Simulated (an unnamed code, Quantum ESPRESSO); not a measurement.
## AlN (111), zinc blende: biaxial strain and the free axis

A thin film takes the in-plane lattice of its substrate and is free along the normal. How do the free axis and the stress follow the misfit? The strained cell has c along the film normal; unstrained it is a = 3.0967 Å, b = 3.0967 Å, c = 7.5852 Å, α = 90.00°, β = 90.00°, γ = 120.00°, with 6 atoms.

Calculated with Quantum ESPRESSO 7.5, PBEsol, GBRV 1.5 ultrasoft potentials, cutoff 680 eV, Fermi–Dirac smearing 0.02 eV, k-mesh 10×10×4, no spin polarisation, no spin-orbit coupling.

Relaxed positions at 0 %:

```csv
atom,x,y,z
Al,0.0000,0.0000,0.0000
Al,0.3333,0.6667,0.3333
Al,0.6667,0.3333,0.6667
N,0.0000,0.0000,0.7500
N,0.3333,0.6667,0.0833
N,0.6667,0.3333,0.4167
```

```csv
ε∥ (%),a (Å),c (Å),ε⊥ (%),"σ (GPa, tension positive)"
−3,3.0038,7.6719,1.142,−16.47
−1,3.0657,7.6137,0.375,−5.11
0,3.0967,7.5852,0.000,−0.01
1,3.1276,7.5573,−0.369,4.74
2,3.1586,7.5298,−0.730,9.12
3,3.1896,7.5029,−1.086,13.16
```

**Question.** Fit both responses and give the free strain and the stress at −2 %, a row left out above.

Least squares with y = y0 + y1 ε + y2 ε² (ε in %) gives ε⊥ = 0.000 + (−0.3714) ε + (0.0031) ε² and σ = −0.01 + (4.936) ε + (−0.183) ε² GPa. The linear terms put the ratio of free to applied strain at −0.371 and the biaxial modulus at 494 GPa.

At −2 % the free strain comes out as 0.755 %. The run itself gives 0.755 %, so the estimate misses by 0.000 %, a rounding's worth.

The stress comes out as −10.61 GPa. The run itself gives −10.59 GPa, so the estimate misses by 0.02 GPa; the fitted rows themselves lie up to 0.02 GPa off the law.

The negative ε² term means that the crystal stiffens in compression and softens in tension.

The same fit over all rows at other levels or in other programs gives the strain ratio = −0.359 with PBEsol (Quantum ESPRESSO, PseudoDojo) and −0.369 with PBEsol (unnamed code).

Wall times in the study that this comes from, which may hold more runs than are used here (PBEsol, AlN), on shared hosts:

| program | run | atoms | k-mesh | cutoff | hardware | runs | wall time |
| --- | --- | --- | --- | --- | --- | --- | --- |
| unnamed code | cell relaxation | 2 | 11×11×11 | 600 eV | 8 threads of Arm Neoverse V1 | 1 | 1.8 s |
| unnamed code | cell relaxation and bands | 6 | 10×10×4 | 600 eV | 8 threads of Arm Neoverse V1 | 7 | 4.8 to 8.9 s each |

[Logs are printed without paths, hosts, clocks, repeated set-up lines and the standing remarks that a program may print on its own settings, such as how far it seeks lower states.]
